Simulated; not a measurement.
**Metal on semiconductor: Si/ZnS/Ca**

Wanted: barrier heights, local density of states and T(E) for Si/ZnS/Ca. The semiconductor is Si diamond(111), undoped, with its far face capped by hydrogen, and the metal is Ca fcc(111), with ZnS zinc blende(111) between them (whole bilayers). After relaxation the nearest pair at the metal is Ca–Zn at 3.18 Å, along the normal. The common net has a side of 3.861 Å, which strains the semiconductor by -0.2 %, the layer between by +0.2 % and the metal by -1.1 %, against typed lattice constants near PBE's. The first steps treat the bulk crystals alone.

Method: PBE DFT, plane waves, PAW files, in the first sound run; inputs show where later runs differ.

This is a report of a sequence of runs, with most program output left out.

### 1. The starting structure

It takes space group R-3m (No. 166, trigonal). Conventional cell: a = 3.861 Å, b = 3.861 Å, c = 9.486 Å, α = 90.00°, β = 90.00°, γ = 120.00°. Nearest to Si lie 4 Si at 2.37 Å.

### 2. The strained electrode, 6 atoms, electrode Si diamond(111)

The electrode is held to the junction's net and relaxed along the normal; its spacing is used for the ideal lead layers.

Contents of input.yaml:

```yaml
crystal:
  lattice:
    - [3.861, 0.0, 0.0]
    - [-1.9305, 3.343724084, 0.0]
    - [0.0, 0.0, 9.4861045318]
  atoms:
    - { symbol: Si, position: [0.0, 0.0, 0.0] }
    - { symbol: Si, position: [0.0, 0.0, 0.25] }
    - { symbol: Si, position: [0.3333333333, 0.6666666667, 0.3333333333] }
    - { symbol: Si, position: [0.3333333333, 0.6666666667, 0.5833333333] }
    - { symbol: Si, position: [0.6666666667, 0.3333333333, 0.6666666667] }
    - { symbol: Si, position: [0.6666666667, 0.3333333333, 0.9166666667] }
kpoints:
  mp_grid: { grid: [12, 12, 3] }
scf:
  occupations: { method: fermi_dirac, width: 0.1 }
  max_iter: 150
hamiltonian:
  xc: pbe
relax:
  f_tol: 0.01
  max_steps: 40
  cell: { fix: [a, b, angles] }
```

Command:

```console
$ dft run input.yaml --threads 4 --pin off --max-ram 10240MiB --backend cpu --events-out ev --progress --plain --runs-dir out
```

Run time: 4.8 s. Hardware: 4 threads of Arm Neoverse V2, shared host; peak memory 0.43 GiB.

Little changed from the start: no atom moved by 0.005 Å and no cell edge by 0.1 %.

Numbers from this step:

```yaml
free_energy: -3814.8606 eV
fermi_energy: 6.350 eV
pressure: 0.2632 GPa
```

### 3. The strained electrode, 3 atoms, electrode Ca fcc(111)

System of this step: Ca. Symmetry: R-3m, No. 166, trigonal system. The conventional cell has a = 3.861 Å, b = 3.861 Å, c = 9.633 Å, α = 90.00°, β = 90.00°, γ = 120.00°. Ca has 12 Ca at 3.86 to 3.91 Å nearest.

input.yaml, the sections that differ from step 2:

```yaml
crystal:
  lattice:
    - [3.861, 0.0, 0.0]
    - [-1.9305, 3.343724084, 0.0]
    - [0.0, 0.0, 9.6333288504]
  atoms:
    - { symbol: Ca, position: [0.0, 0.0, 0.0] }
    - { symbol: Ca, position: [0.3333333333, 0.6666666667, 0.3333333333] }
    - { symbol: Ca, position: [0.6666666667, 0.3333333333, 0.6666666667] }
# kpoints, scf, hamiltonian, relax: as in step 2
```

Elapsed: 4.9 s, on 4 threads; peak memory 0.45 GiB.

Relaxation path:

```csv
step,energy less that of the first step (eV),largest force component (eV/Å),pressure (GPa),volume (Å³)
1,0.0000,0.0000,0.31,124.37
2,-0.0003,0.0000,0.36,124.06
3,-0.0005,0.0000,0.41,123.70
4*,-0.0004,0.0000,0.41,123.70
```

Relaxation steps marked * repeat the geometry before them on a plane-wave basis chosen anew for their cell, so energy and pressure can jump there.

Forces are held to the 36 operations that the run works with; a distortion that breaks them can't arise in this run.

```csv
"conventional cell, symmetrised",before,after,change
a (Å),3.861,3.861,-0.0 %
b (Å),3.861,3.861,-0.0 %
c (Å),9.633,9.582,-0.5 %
volume (Å³/atom),41.46,41.23,-0.5 %
```

Final coordinates:

```xyz
3
Lattice="3.8610 0.0000 0.0000 -1.9305 3.3437 0.0000 0.0000 0.0000 9.5820" Properties=species:S:1:pos:R:3 pbc="T T T"
Ca    0.0000    0.0000    0.0000
Ca    0.0000    2.2291    3.1940
Ca    1.9305    1.1146    6.3880
```

Numbers from this step:

```
free energy  : -5450.6393 eV
Fermi energy : 5.114 eV
pressure     : 0.4109 GPa
```

### 4. Relaxation

System of this step: Si/ZnS/Ca. The cell holds 18 atoms: 6 Si, 3 S, 3 Zn, 5 Ca and 1 H. Its edges and angles: a = 3.861 Å, b = 3.861 Å, c = 48.269 Å, α = 90.0°, β = 90.0°, γ = 120.0°. Vacuum lies along c.

The bonds at the contact set its dipole, and with it the barrier heights, so the interface is relaxed first in a short slab. The dipole correction removes the field between the unlike outer faces.

Contents of input.yaml:

```yaml
crystal:
  lattice:
    - [3.861, 0.0, 0.0]
    - [-1.9305, 3.343724084, 0.0]
    - [0.0, 0.0, 48.2694279693]
  atoms:
    - { symbol: Si, position: [0.0, 0.0, 0.1657363747] }
    - { symbol: Si, position: [0.33333333, 0.66666667, 0.1821133807] }
    - { symbol: Si, position: [0.33333333, 0.66666667, 0.2312443986] }
    - { symbol: Si, position: [0.66666667, 0.33333333, 0.2476214046] }
    - { symbol: Si, position: [0.66666667, 0.33333333, 0.2967524226] }
    - { symbol: Si, position: [0.0, 0.0, 0.3131294286] }
    - { symbol: S, position: [0.0, 0.0, 0.3589141021] }
    - { symbol: Zn, position: [0.33333333, 0.66666667, 0.3751894397] }
    - { symbol: S, position: [0.33333333, 0.66666667, 0.4240154523] }
    - { symbol: Zn, position: [0.66666667, 0.33333333, 0.4402907899] }
    - { symbol: S, position: [0.66666667, 0.33333333, 0.4891168025] }
    - { symbol: Zn, position: [0.0, 0.0, 0.5053921401] }
    - { symbol: Ca, position: [0.0, 0.0, 0.568164792] }
    - { symbol: Ca, position: [0.33333333, 0.66666667, 0.6346895003] }
    - { symbol: Ca, position: [0.66666667, 0.33333333, 0.7012142087] }
    - { symbol: Ca, position: [0.0, 0.0, 0.767738917] }
    - { symbol: Ca, position: [0.33333333, 0.66666667, 0.8342636253] }
    - { symbol: H, position: [0.0, 0.0, 0.1346608044] }
kpoints:
  mp_grid: { grid: [8, 8, 1] }
scf:
  occupations: { method: fermi_dirac, width: 0.1 }
  max_iter: 150
hamiltonian:
  xc: pbe
efield:
  axis: 3
  dipole_correction: true
relax:
  f_tol: 0.04
  max_steps: 60
output:
  forces: true
```

Run time: 44 s. Hardware: 4 threads; peak memory 1.5 GiB.

This run has no spin polarisation although its electron count is odd.

Step by step:

```csv
step,energy less that of the first step (eV),largest force component (eV/Å)
1,0.0000,1.0569
2,-0.1042,0.3045
3,-0.1272,0.0501
4,-0.1283,0.0241
```

The run keeps the 6 symmetry operations that it works with, so distortions that break them were not tested.

The atoms that moved most (Å):

```csv
atom,dx,dy,dz,length
Ca13,0.000,0.000,0.159,0.159
Si6,0.000,0.000,-0.144,0.144
Ca14,0.000,0.000,0.116,0.116
S9,0.000,0.000,-0.107,0.107
Ca15,0.000,0.000,0.097,0.097
S7,0.000,0.000,-0.095,0.095
S11,0.000,0.000,-0.085,0.085
Ca16,0.000,0.000,0.075,0.075
```

Numbers from this step:

| Item | Value |
| --- | --- |
| free energy | -25581.3177 eV |
| Fermi energy | 3.635 eV |

The largest force component on a free atom ends at 0.024 eV/Å. At one or more of this run's solves the program warned of density in the dipole ramp over its bound, where dipole, forces and levels can be off.

### 5. The contact's transmission, atomic planes in the barrier 2, gap between the electrodes 6.28 Å

This step: PBE DFT, plane waves, PAW files; ballistic transmission by layer matching between semi-infinite leads.

System of this step: Si/ZnS/Ca. The cell holds 24 atoms: 12 Si, 1 S, 1 Zn, 9 Ca and 1 H. Its edges and angles: a = 3.861 Å, b = 3.861 Å, c = 63.787 Å, α = 90.0°, β = 90.0°, γ = 120.0°. Regions: left electrode, 12 atoms (12 Si); barrier, 2 atoms (1 S and 1 Zn); right electrode, 9 atoms (9 Ca). Vacuum lies along c.

The semiconductor is one lead and the metal the other. The lead's open channels mark its band edges against the Fermi level.

Contents of input.yaml:

```yaml
crystal:
  lattice:
    - [3.861, 0.0, 0.0]
    - [-1.9305, 3.343724084, 0.0]
    - [0.0, 0.0, 63.7866376023]
  atoms:
    - { symbol: Si, position: [0.0, 0.0, 0.1332567497] }
    - { symbol: Si, position: [0.33333333, 0.66666667, 0.145673927] }
    - { symbol: Si, position: [0.33333333, 0.66666667, 0.1828011999] }
    - { symbol: Si, position: [0.66666667, 0.33333333, 0.1952183773] }
    - { symbol: Si, position: [0.66666667, 0.33333333, 0.2323456501] }
    - { symbol: Si, position: [0.0, 0.0, 0.2447628275] }
    - { symbol: Si, position: [0.0, 0.0, 0.2818901004] }
    - { symbol: Si, position: [0.33333333, 0.66666667, 0.2943072777] }
    - { symbol: Si, position: [0.33333333, 0.66666667, 0.3314345506] }
    - { symbol: Si, position: [0.66666667, 0.33333333, 0.3438517279] }
    - { symbol: Si, position: [0.66666667, 0.33333333, 0.3808338404] }
    - { symbol: Si, position: [0.0, 0.0, 0.3915921902] }
    - { symbol: S, position: [0.0, 0.0, 0.4270112659] }
    - { symbol: Zn, position: [0.33333333, 0.66666667, 0.4402041807] }
    - { symbol: Ca, position: [0.33333333, 0.66666667, 0.4901064057] }
    - { symbol: Ca, position: [0.66666667, 0.33333333, 0.539782945] }
    - { symbol: Ca, position: [0.0, 0.0, 0.5898211381] }
    - { symbol: Ca, position: [0.33333333, 0.66666667, 0.6398941396] }
    - { symbol: Ca, position: [0.66666667, 0.33333333, 0.6899671412] }
    - { symbol: Ca, position: [0.0, 0.0, 0.7400401427] }
    - { symbol: Ca, position: [0.33333333, 0.66666667, 0.7901131443] }
    - { symbol: Ca, position: [0.66666667, 0.33333333, 0.8401861458] }
    - { symbol: Ca, position: [0.0, 0.0, 0.8902591473] }
    - { symbol: H, position: [0.0, 0.0, 0.1097408527] }
kpoints:
  mp_grid: { grid: [8, 8, 1] }
scf:
  occupations: { method: fermi_dirac, width: 0.1 }
  max_iter: 150
hamiltonian:
  xc: pbe
efield:
  axis: 3
  dipole_correction: true
output:
  transmission:
    kmesh: [12, 12]
    e_range: [-2.5, 2.5]
    de: 0.05
    leads: [[4, 6], [19, 20]]
  dos: { projected: true, e_range: [-6, 5], de: 0.05 }
  write_potential: true
  write_density: true
  volumetric_format: npy
  elf: true
```

Elapsed: 3 min, on 4 threads; peak memory 2.4 GiB; 9.4 min of CPU time.

This step gave:

- free energy: -28218.5211 eV
- Fermi energy: 3.928 eV
- level to which the leads are filled: 0 eV from the Fermi level
- transmission at the Fermi level (a spin, zone mean): 0
- channels of the lower lead: 0
- channels of the upper lead: 0.9861
- potential step in the lower lead: 34.2 meV
- potential step in the upper lead: 6.5 meV

One spin. The transmission, zone mean by energy, zero at the Fermi level:

```csv
energy (eV),"transmission, zone mean"
-2.400,0.0923
-2.200,0.104
-2.000,0.117
-1.800,0.121
-1.600,0.117
-1.400,0.107
-1.200,0.0940
-1.000,0.0535
-0.800,0.00897
-0.600,0
-0.400,0
-0.200,0
0.000,0
0.200,0.00322
0.400,0.112
0.600,0.161
0.650,0.164
0.800,0.141
1.000,0.248
1.100,0.346
1.200,0.317
1.250,0.382
1.400,0.295
1.600,0.195
1.700,0.248
1.800,0.245
1.900,0.284
2.000,0.184
2.200,0.141
2.400,0.0841
```

One spin. The open channels, zone mean by energy, zero at the Fermi level:

```csv
energy (eV),lower lead,upper lead
-2.400,1.55,0.424
-2.200,1.51,0.424
-2.000,1.30,0.590
-1.800,1.22,0.590
-1.600,0.938,0.632
-1.400,0.604,0.757
-1.200,0.562,0.840
-1.000,0.312,0.833
-0.800,0.146,0.812
-0.600,0.0625,0.854
-0.400,0,0.833
-0.200,0,0.625
0.000,0,0.986
0.200,0.0417,0.778
0.400,0.292,0.986
0.600,0.417,1.26
0.800,0.667,1.05
1.000,0.861,1.22
1.200,1.28,1.11
1.400,1.49,1.07
1.600,1.99,0.944
1.800,2.15,0.903
2.000,2.28,0.778
2.200,1.95,0.611
2.400,1.83,0.660
```

Projected DOS an atom over height of the atomic layer and energy from the Fermi level. Layers: H Si Si Si Si Si Si Si Si Si Si Si Si S Zn Ca Ca Ca Ca Ca Ca Ca Ca Ca; projections on atoms miss part of the total, and the computed bands can run out at the top of the range; a column is the mean of 2 neighbouring layers, the last of those left over.

Ten even steps from '_' (0.00 states/eV) to '@' (1.47 states/eV), each cell a mean:
```
__..........::__________
____........::..________
__________......________
______________......::::
____________..::--------
______________::--------
__........____::========
__........____::--------
..------::......::::::::
::========--::..::::::::
::++++======::..::::--::
::==----====::__........
::**++++==++==..::....::
::============__........
--====--====++__..______
::----======**__________
----::------++__________
==----::..::==__________
____....::==@@..________
____..__....::__________
____________..__________
____........::..________
```
Columns: height of the atomic layer (Å) from 7.75 to 55.2 (not evenly spaced); rows upwards: energy from the Fermi level (eV) from -6 to 0.95.

Valence density in the ca plane at fractional y = 1.000, with atoms of Si and S and Ca and H within 0.2 Å of it. It is the smooth field of the valence electrons, not physical close to the nuclei.

Ten even steps from '0' (0.0 e/Å³) to '9' (1.1 e/Å³), each cell a mean:
```
12210000000000001221234896883000000000000000
33210000000000001333222479852000000000000000
33210000111100001233211123321000000000000000
12110001233210001221100001111000000000000000
11110011344311011111000000111000000011000000
12110011244211001121000000111000000011000000
22210001122110001222100012211000000000000000
33210000011000001233211246631000000000000000
23210000000000001232233699972000000000000000
01210000000000001210145882583000000000000000
```
Columns run along c (16.0 Å, from fractional 0.28 to 0.53 of the cell), rows up along a (3.9 Å). Atoms in or near the plane, at fractional coordinates: Si at (0.39, 0.00), S at (0.43, 0.00).

ELF in the ca plane at fractional y = 1.000, with atoms of Si and S and Ca and H within 0.2 Å of it. It is the smooth field of the valence electrons, not physical close to the nuclei.

Values in units of 1e-1, 6 rows by 16 columns, each cell a mean:
```
 0.0  0.0  0.0  0.0  0.5  7.2  9.9  9.4  4.2  5.3  0.8  0.7  1.0  0.4  4.1  4.6
 0.0  0.0  0.0  0.0  0.1  2.3  6.5  5.0  7.0  6.9  1.8  4.2  5.4  1.8  5.0  7.9
 0.0  0.0  0.0  0.0  0.0  0.0  0.3  0.8  5.1  5.4  3.6  7.4  8.7  4.2  4.5  5.9
 0.0  0.0  0.0  0.0  0.0  0.2  1.1  1.4  5.8  6.0  3.2  6.8  8.2  3.6  4.7  6.7
 0.0  0.0  0.0  0.0  0.1  4.0  8.6  6.9  6.6  6.9  1.4  2.8  3.8  1.2  4.9  7.6
 0.0  0.0  0.0  0.0  0.6  7.8 10.0  9.7  3.8  4.4  0.7  0.4  0.5  0.3  3.7  3.7
```
Columns run along c (16.0 Å, from fractional 0.00 to 0.25 of the cell), rows up along a (3.9 Å). Atoms in or near the plane, at fractional coordinates: Si at (0.13, 0.00), Si at (0.24, 0.00), H at (0.11, 0.00).

Electrostatic potential energy in the ca plane at fractional y = 1.000, with atoms of Si and S and Ca and H within 0.2 Å of it. With pseudopotentials it is smooth inside the atoms' cores, unlike the true potential.

Ten even steps from '0' (-37 eV) to '9' (7 eV), each cell a mean:
```
99999984000375010279999999999999999999998720
99999987423688523689999999999999999999999862
99999998878899888899999998889999998889999987
88999988889999999899999998888999988888999999
88899988889999999889999988778899988788999999
88899988899999999889999988778999988788999999
88999998888999999999999998888999998889999988
99999998656888766899999999999999999999999875
99999985100576200489999999999999999999998740
99999983000274021179999999999999999999998610
```
Columns run along c (16.0 Å, from fractional 0.34 to 0.59 of the cell; values clipped at the 3rd and 97th percentile), rows up along a (3.9 Å). Atoms in or near the plane, at fractional coordinates: Si at (0.39, 0.00), S at (0.43, 0.00), Ca at (0.59, 0.00).

The semiconductor's channels close between -0.50 and +0.10 eV. In the worse lead the potential repeats within 34 meV, which the program flags as too much for a lead, so the lead is short or a field runs through it. At one or more of this run's solves the program warned of density in the dipole ramp over its bound, where dipole, forces and levels can be off.

[end of part 1 of 2]

[Logs are printed without paths, hosts, clocks, repeated set-up lines and the standing remarks that a program may print on its own settings, such as how far it seeks lower states.]

[Hosts, paths, dates, database ids (printed as entryN), source tags and the programs' standing remarks are cut or masked in the printed files.]
